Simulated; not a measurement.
# A low-energy model for TiSe2 (1T sheet): bands, U and J

How strongly is the local Coulomb interaction screened in TiSe2 (1T sheet)?

Main program and level: unnamed code; non-magnetic PBE, then constrained RPA, plane waves, PAW.

Most raw output is cut from this account.

### 1. Set-up

The cell holds 3 atoms: 1 Ti and 2 Se. Its edges and angles: a = 3.541 Å, b = 3.541 Å, c = 29.711 Å, α = 90.0°, β = 90.0°, γ = 120.0°. Vacuum lies along c.

Structure file:

```cif
data_structure
_symmetry_space_group_name_H-M 'P 1'
_symmetry_Int_Tables_number 1
_cell_length_a 3.5406
_cell_length_b 3.5406
_cell_length_c 29.7114
_cell_angle_alpha 90.000
_cell_angle_beta 90.000
_cell_angle_gamma 120.000
_cell_volume 322.56
loop_
_atom_site_label
_atom_site_type_symbol
_atom_site_fract_x
_atom_site_fract_y
_atom_site_fract_z
_atom_site_occupancy
Ti1 Ti 0.00000 0.00000 0.31900 1
Se2 Se 0.33333 0.66667 0.37104 1
Se3 Se 0.66667 0.33333 0.26696 1
```

The structure was relaxed with PBE. The structure was generated from a model, not taken from a measurement. The runs that relaxed it are not among those shown. The program's search for lower electronic states was switched off, so nothing shows that the state found is the lowest. The default PAW set here is soft_2. Its files were made with PBE. The Coulomb interaction is cut off across the vacuum.

### 2. PBE bands and orbital weights

This step: DFT, PBE, plane waves, PAW.

Contents of input.yaml:

```yaml
crystal:
  lattice:
    - [0.0, 2.50360319, 2.50360319]
    - [2.50360319, -2.50360319, 0.0]
    - [17.15388013, 17.15388013, -17.15388013]
  atoms:
    - { symbol: Ti, position: [0.0, 0.0, 0.318997104] }
    - { symbol: Se, position: [0.3333333333, 0.6666666667, 0.3710382025] }
    - { symbol: Se, position: [0.6666666667, 0.3333333333, 0.2669560056] }
  periodic: [true, true, false]
kpoints:
  mp_grid: { grid: [12, 12, 1] }
  band_path:
    path:
      - [0.0, 0.0, 0.0]
      - [0.5, 0.0, 0.0]
      - [0.33333333, 0.33333333, 0.0]
      - [0.0, 0.0, 0.0]
    npoints: 10
hamiltonian:
  xc: pbe
scf:
  occupations: { method: gaussian, width: 0.08 }
  n_extra_bands: 19
  max_iter: 150
  lower_state_search: "off"
output:
  eigenvalues: true
  forces: true
  stress: true
  fatbands: true
  write_density: true
  write_potential: true
  elf: true
  volumetric_format: npy
```

The run is started by

```
> dft run input.yaml --threads 4 --pin off --max-ram 14745MiB --backend cpu --events-out ev --progress --plain --runs-dir out
```

Wall time 12 s (4 threads of Arm Neoverse V1, shared host); peak memory 0.77 GiB; 43 s of CPU time.

Electronic bands along the path, in eV, zero at the Fermi level:

```
  point  band 19  band 20  band 21  band 22  band 23  band 24  band 25  band 26
      Γ    -2.17    -1.37     0.47     0.47     0.49     0.49     0.84     3.50
halfway    -2.68    -2.10    -1.01    -0.85     0.31     1.44     1.54     2.58
      M    -2.62    -2.28    -1.85    -1.05     0.00     1.35     1.72     3.37
halfway    -2.70    -2.52    -2.17    -1.94     0.71     1.43     1.60     2.78
      K    -3.89    -2.63    -2.23    -2.23     1.13     1.45     1.45     2.91
halfway    -2.94    -2.11    -1.75    -1.00     0.70     1.24     1.66     2.58
      Γ    -2.17    -1.37     0.47     0.47     0.49     0.49     0.84     3.50
```

Of the projections kept (Ti 3d, Se 4p), the largest for each band there; the rest of the weight can lie on other orbitals:

```
point     band 19     band 20     band 21     band 22     band 23     band 24     band 25     band 26
    Γ  Ti 3d 0.55  Se 4p 0.99  Ti 3d 0.98  Ti 3d 0.98  Se 4p 0.99  Se 4p 0.99  Ti 3d 0.79  Se 4p 0.55
    M  Se 4p 0.59  Se 4p 0.53  Se 4p 0.96  Se 4p 0.97  Ti 3d 0.84  Ti 3d 1.00  Ti 3d 0.89  Ti 3d 0.53
    K  Se 4p 0.76  Se 4p 0.97  Se 4p 0.69  Se 4p 0.69  Ti 3d 0.92  Ti 3d 0.81  Ti 3d 0.81  Ti 3d 0.60
    Γ  Ti 3d 0.55  Se 4p 0.99  Ti 3d 0.98  Ti 3d 0.98  Se 4p 0.99  Se 4p 0.99  Ti 3d 0.79  Se 4p 0.55
```

Valence density in the ca plane at fractional y = 0.333, with atoms of Se within 0.2 Å of it. It is the smooth field of the valence electrons, not physical close to the nuclei.

Values in e/Å³, 5 rows by 16 columns, each cell a mean:
```
 0  0  0  0  0  0  0  2  0  0  0  0  0  0  0  0
 0  0  0  0  0  0  1 19  1  0  0  0  0  0  0  0
 0  0  0  0  0  0  0  3  0  0  0  0  0  0  0  0
 0  0  0  0  0  0  0  0  0  0  0  0  0  0  0  0
 0  0  0  0  0  0  0  0  0  0  0  0  0  0  0  0
```
Columns run along c (16.0 Å, from fractional 0.02 to 0.56 of the cell), rows up along a (3.5 Å). Atoms in or near the plane, at fractional coordinates: Se at (0.27, 0.67).

ELF in the ca plane at fractional y = 0.333, with atoms of Se within 0.2 Å of it. It is the smooth field of the valence electrons, not physical close to the nuclei.

Ten even steps from '0' (0.00) to '9' (0.87), each cell a mean:
```
00000000000000136899888521255543100000000000
00000000000001368998678741111110000000000000
00000000000001479995148752000000000000000000
00000000000001469996358752110000000000000000
00000000000000257999888731233321000000000000
00000000000000024678886311367765310000000000
00000000000000000123442001488887531000000000
00000000000000000001221001489888631000000000
00000000000000001356664101478876420000000000
```
Columns run along c (16.0 Å, from fractional 0.02 to 0.56 of the cell), rows up along a (3.5 Å). Atoms in or near the plane, at fractional coordinates: Se at (0.27, 0.67).

### 3. Constrained RPA: Ti t2g + anion p, bands v6 to c3, 6×6×1 mesh, medium accuracy

Constrained RPA screens the interaction with every transition except those inside the target bands, which a later many-body model would treat itself.

This step: constrained RPA on PBE, plane waves, PAW.

input.yaml, the sections that differ from step 2:

```yaml
kpoints:
  mp_grid: { grid: [12, 12, 1] }
output:
  crpa:
    kmesh: [6, 6, 1]
    target_bands: [v6, c3]
    projections:
      - { species: Ti, l: d, shell: 3, orbitals: [dxz, dyz, dxy] }
      - { species: Se, l: p, shell: 4 }
  local_orbitals:
    kmesh: [12, 12, 1]
    orbitals:
      - { species: Ti, l: d, shell: 3, orbitals: [dxz, dyz, dxy] }
      - { species: Se, l: p, shell: 4 }
    window: { bands: [v6, c3] }
    seedname: lo
# crystal, hamiltonian, scf: as in step 2
```

Wall time 8.9 min (4 threads); peak memory 2 GiB.

This step gave:

```yaml
u: 4.957 eV
u_prime_inter_orbital: 4.029 eV
j: 0.4579 eV
bare_v: 16.00 eV
bare_j: 0.5785 eV
stated_bound_on_u: 0.01229 eV
u_over_bare_v: 0.3098
electrons_in_the_window: 12.00
head_of_the_constrained_inverse_dielectric_matrix: 0.6738
least_eigenvalue_of_the_projection_s_overlap: 0.4145
target_functions: 9
bands_in_the_sums: 50
r_m_s_miss_of_the_model_bands: 7.49e-4 eV
width_of_the_target_bands: 6.716 eV
weight_of_the_projected_orbitals_in_the_window: 0.9563
```

On the Ti t2g shell, screening brings the on-site interaction from 16.0 eV down to U = 4.96 eV.

Kanamori averages over each shell's functions. Crpa shells, by row:

```
site  element  shell  orbitals  U (eV)  U' (eV)  J (eV)  bare V (eV)  bare V' (eV)  bare J (eV)  bound on U (eV)
   1       Ti     3D         3   4.957    4.029  0.4579           16         14.82       0.5785          0.01229
   2       Se     4P         3   4.396    3.515  0.3297        10.72         9.207       0.5226           0.0104
   3       Se     4P         3   4.396    3.515  0.3297        10.72         9.207       0.5226           0.0104
```

Density-density elements U_iijj, eV. U matrix, by row:

```
orbital  Ti1 dxz  Ti1 dyz  Ti1 dxy  Se2 pz  Se2 px  Se2 py  Se3 pz  Se3 px  Se3 py
Ti1 dxz    4.957    4.029    4.029   2.116   2.638   2.077   2.638   2.116   2.077
Ti1 dyz    4.029    4.957    4.029   1.973   2.387   1.973   2.638   2.077   2.116
Ti1 dxy    4.029    4.029    4.957   2.077   2.638   2.116   2.387   1.973   1.973
 Se2 pz    2.116    1.973    2.077   4.396   3.515   3.515   1.869   1.953   1.762
 Se2 px    2.638    2.387    2.638   3.515   4.396   3.515   1.953   1.869   1.762
 Se2 py    2.077    1.973    2.116   3.515   3.515   4.396   1.762   1.762   1.661
 Se3 pz    2.638    2.638    2.387   1.869   1.953   1.762   4.396   3.515   3.515
 Se3 px    2.116    2.077    1.973   1.953   1.869   1.762   3.515   4.396   3.515
 Se3 py    2.077    2.116    1.973   1.762   1.762   1.661   3.515   3.515   4.396
```

Exchange elements U_ijji, eV. J matrix, by row:

```
orbital  Ti1 dxz  Ti1 dyz  Ti1 dxy  Se2 pz  Se2 px  Se2 py  Se3 pz  Se3 px  Se3 py
Ti1 dxz        -    0.458    0.458   0.029   0.126   0.006   0.126   0.029   0.006
Ti1 dyz    0.458        -    0.458   0.004   0.074   0.004   0.126   0.006   0.029
Ti1 dxy    0.458    0.458        -   0.006   0.126   0.029   0.074   0.004   0.004
 Se2 pz    0.029    0.004    0.006       -    0.33    0.33   0.005   0.019   0.002
 Se2 px    0.126    0.074    0.126    0.33       -    0.33   0.019   0.005   0.002
 Se2 py    0.006    0.004    0.029    0.33    0.33       -   0.002   0.002       0
 Se3 pz    0.126    0.126    0.074   0.005   0.019   0.002       -    0.33    0.33
 Se3 px    0.029    0.006    0.004   0.019   0.005   0.002    0.33       -    0.33
 Se3 py    0.006    0.029    0.004   0.002   0.002       0    0.33    0.33       -
```

Projected local orbitals of the target window. Electronic bands along the path, in eV, zero at the Fermi level; # counts the bands kept:

```
  point     #3     #4     #5     #6    #7    #8    #9
      Γ  -2.17  -1.37   0.47   0.47  0.49  0.49  0.84
halfway  -2.68  -2.09  -1.01  -0.85  0.31  1.44  1.54
      M  -2.62  -2.28  -1.85  -1.05  0.00  1.35  1.72
halfway  -2.70  -2.52  -2.17  -1.94  0.71  1.43  1.60
      K  -3.89  -2.63  -2.23  -2.23  1.13  1.45  1.45
halfway  -2.94  -2.11  -1.75  -1.00  0.70  1.24  1.66
      Γ  -2.17  -1.37   0.47   0.47  0.49  0.49  0.84
```

The same for Kohn-Sham, solved directly:

```
point     #3     #4     #5     #6    #7    #8    #9
    Γ  -2.17  -1.37   0.47   0.47  0.49  0.49  0.84
    M  -2.62  -2.28  -1.85  -1.05  0.00  1.35  1.72
    K  -3.89  -2.63  -2.23  -2.23  1.13  1.45  1.45
    Γ  -2.17  -1.37   0.47   0.47  0.49  0.49  0.84
```

Onsite levels, by row:

```
orbital  level less Fermi level (eV)
Ti1 dxz                       0.4437
Ti1 dyz                       0.4437
Ti1 dxy                       0.4437
 Se2 pz                        -2.26
 Se2 px                        -2.26
 Se2 py                        -2.26
 Se3 pz                        -2.26
 Se3 px                        -2.26
 Se3 py                        -2.26
```

Largest distinct elements between sites. Hoppings, by row:

```
   from       to     cell  distance (Å)   t (eV)
 Se3 py  Ti1 dyz    0 0 0         2.563  -0.7577
 Se3 py   Se2 py   1 -1 0         5.126   0.5667
Ti1 dxz  Ti1 dxz    1 1 0         3.541  -0.3599
 Se2 py   Se3 py   -1 0 0         3.707   0.3053
 Se2 pz   Se2 px  -1 -1 0         3.541   0.2888
 Se3 px   Se3 px  -1 -1 0         3.541   0.2852
 Se3 pz   Se3 px  -1 -1 0         3.541   0.2157
Ti1 dyz  Ti1 dyz  -1 -1 0         3.541   0.1003
 Se3 pz   Se2 py   0 -1 0         3.707  -0.0991
 Se2 px  Ti1 dyz    1 0 0         4.371   0.0898
 Se3 py   Se3 py  -1 -1 0         3.541  -0.0879
Ti1 dxy  Ti1 dyz  -1 -1 0         3.541   0.0861
```

### 4. Constrained RPA: Ti d + anion p, bands v6 to c5, 6×6×1 mesh, medium accuracy

input.yaml, the sections that differ from step 3:

```yaml
output:
  crpa:
    kmesh: [6, 6, 1]
    target_bands: [v6, c5]
    projections: [{ species: Ti, l: d, shell: 3 }, { species: Se, l: p, shell: 4 }]
  local_orbitals:
    kmesh: [12, 12, 1]
    orbitals: [{ species: Ti, l: d, shell: 3 }, { species: Se, l: p, shell: 4 }]
    window: { bands: [v6, c5] }
    seedname: lo
# crystal, kpoints, hamiltonian, scf: as in step 3
```

Elapsed: 13 min, on 4 threads; peak memory 2.3 GiB.

Numbers from this step:

```
U                                                 : 9.453 eV
U prime (inter-orbital)                           : 8.488 eV
J                                                 : 0.4688 eV
bare V                                            : 16.91 eV
bare J                                            : 0.5781 eV
stated bound on U                                 : 0.02403 eV
U over bare V                                     : 0.5592
electrons in the window                           : 12.00
head of the constrained inverse dielectric matrix : 0.8349
least eigenvalue of the projection's overlap      : 0.7099
target functions                                  : 11
bands in the sums                                 : 54
r.m.s. miss of the model bands                    : 4.32e-4 eV
width of the target bands                         : 8.581 eV
weight of the projected orbitals in the window    : 0.9529
```

On the Ti d shell, screening brings the on-site interaction from 16.9 eV down to U = 9.45 eV.

Kanamori averages over each shell's functions. Crpa shells, by row:

```
site  element  shell  orbitals  U (eV)  U' (eV)  J (eV)  bare V (eV)  bare V' (eV)  bare J (eV)  bound on U (eV)
   1       Ti     3D         5   9.453    8.488  0.4688        16.91         15.72       0.5781          0.02403
   2       Se     4P         3   6.469    5.605  0.4252        11.24         9.958       0.6294          0.01792
   3       Se     4P         3   6.469    5.605  0.4252        11.24         9.958       0.6294          0.01792
```

Projected local orbitals of the target window. The electronic bands at the labelled points (eV, zero at the Fermi level; # counts the bands kept):

```
  point     #3     #4     #5     #6    #7    #8    #9   #10
      Γ  -2.17  -1.37   0.47   0.47  0.49  0.49  0.84  3.50
halfway  -2.68  -2.09  -1.01  -0.85  0.31  1.44  1.54  2.58
      M  -2.62  -2.28  -1.85  -1.05  0.00  1.35  1.72  3.37
halfway  -2.70  -2.52  -2.17  -1.94  0.71  1.43  1.60  2.78
      K  -3.89  -2.63  -2.23  -2.23  1.13  1.45  1.45  2.91
halfway  -2.94  -2.11  -1.75  -1.00  0.70  1.24  1.66  2.58
      Γ  -2.17  -1.37   0.47   0.47  0.49  0.49  0.84  3.50
```

The same for Kohn-Sham, solved directly:

```
point     #3     #4     #5     #6    #7    #8    #9   #10
    Γ  -2.17  -1.37   0.47   0.47  0.49  0.49  0.84  3.50
    M  -2.62  -2.28  -1.85  -1.05  0.00  1.35  1.72  3.37
    K  -3.89  -2.63  -2.23  -2.23  1.13  1.45  1.45  2.91
    Γ  -2.17  -1.37   0.47   0.47  0.49  0.49  0.84  3.50
```

Onsite levels, by row:

```
   orbital  level less Fermi level (eV)
   Ti1 dz2                       0.9695
   Ti1 dxz                       0.4412
   Ti1 dyz                       0.4412
Ti1 dx2-y2                       0.9695
   Ti1 dxy                       0.4412
    Se2 pz                       -1.566
    Se2 px                       -1.566
    Se2 py                       -1.566
    Se3 pz                       -1.566
    Se3 px                       -1.566
    Se3 py                       -1.566
```

Largest distinct elements between sites. Hoppings, by row:

```
      from          to     cell  distance (Å)   t (eV)
    Se3 pz     Ti1 dz2    0 0 0         2.563    1.495
    Se3 py  Ti1 dx2-y2    1 0 0         2.563    1.295
   Ti1 dyz      Se2 py  -1 -1 0         2.563   0.7927
    Se3 px     Ti1 dz2    1 1 0         2.563   0.7477
    Se3 py      Se3 pz    1 0 0         3.541   0.5595
    Se3 py      Se2 pz   0 -1 0         3.707  -0.4426
   Ti1 dyz     Ti1 dyz   -1 0 0         3.541  -0.3587
    Se2 py      Se2 px   0 -1 0         3.541  -0.3583
    Se3 py      Se3 py   -1 0 0         3.541   0.3081
    Se2 pz      Se3 pz    0 1 0         3.707   0.3051
Ti1 dx2-y2  Ti1 dx2-y2    0 1 0         3.541  -0.2009
   Ti1 dz2     Ti1 dz2  -1 -1 0         3.541   -0.145
```

### 5. The windows together

Times are wall times on 4 threads of Arm Neoverse V1, shared host, good to a factor of about two.

```
          target  bands  functions  width (eV)  bare V (eV)  U (eV)  U′ (eV)  J (eV)   U/V     time
Ti t2g + anion p  v6–c3          9        6.72        16.00    4.96     4.03    0.46  0.31  8.9 min
  Ti d + anion p  v6–c5         11        8.58        16.91    9.45     8.49    0.47  0.56   13 min
```

### 6. Results

```json
{
  "Ti t2g + anion p": "U 4.96 eV, U′ 4.03 eV, J 0.46 eV, bare V 16.0 eV",
  "Ti d + anion p": "U 9.45 eV, U′ 8.49 eV, J 0.47 eV, bare V 16.9 eV",
  "method": "constrained RPA on non-magnetic PBE, 6×6×1 mesh, static; search for lower states off"
}
```

**Reading.** For Ti t2g + anion p, screening cuts the on-site interaction from 16.00 eV to 4.96 eV (31 %), while J goes only from 0.58 eV to 0.46 eV: the monopole is screened far more than the multipoles. U − 2J differs from U′ by +0.01 eV, so the Kanamori relation holds well. With the window Ti d + anion p U becomes 9.45 eV and the bare V 16.91 eV, so U/V goes from 0.31 to 0.56. The parent state is non-magnetic and the interaction static (zero frequency); U depends on the window and the orbitals, so it belongs to this model alone. The bands cross the Fermi level under this constraint, which need not be the crystal's state: magnetic order, correlation or a lattice distortion may open a gap. A window that holds the anion p bands defines a model with explicit ligands; its U belongs to that model and is not the U of DFT+U.

[Paths, hosts, dates, memory and timing lines, banners, echoed tables and standing remarks are left out of the program output.]

[Logs are printed without paths, hosts, clocks, repeated set-up lines and the standing remarks that a program may print on its own settings, such as how far it seeks lower states.]

[Runs of the session that timed out or met a known fault of the program may be left out.]

[Hosts, paths, dates, database ids (printed as entryN), source tags and the programs' standing remarks are cut or masked in the printed files.]
